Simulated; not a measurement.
# Calculated records

```
SbAs (model cell, started as layered BN type): the cell at rest
1.0
     4.81430    0.00000    0.00000
    -2.40715    4.16931    0.00000
     0.00000    0.00000    5.77325
Sb As
2 2
Direct
  0.33333 0.66667 0.25000
  0.66667 0.33333 0.75000
  0.66667 0.33333 0.25000
  0.33333 0.66667 0.75000
# method: DFT LDA, scalar-relativistic, plane waves, PAW
# program: unnamed code
# settings of one run: cutoff 420 eV, 12×12×6 k-mesh, Methfessel-Paxton occupations, smearing width 0.2 eV
# cost: 3 runs, 26 s in all on 4 threads of Intel Xeon 6975P-C (Granite Rapids), shared host (the runs of this entry)
# notes: The structure was built from a prototype and need not be the compound’s stable phase. Spin-orbit coupling is left out, which can matter for the heavy elements here. The starting cell was built on a prototype and not taken from a measurement, so the phase need not exist.
# space group after relaxation (within 0.01 Å): P6_3/mmc
# lattice constant a: 4.814 Å
# lattice constant b: 4.814 Å
# lattice constant c: 5.773 Å
# volume per atom: 29.0 Å³
```

[Logs are printed without paths, hosts, clocks, repeated set-up lines and the standing remarks that a program may print on its own settings, such as how far it seeks lower states.]

[Hosts, paths, dates, database ids (printed as entryN), source tags and the programs' standing remarks are cut or masked in the printed files.]
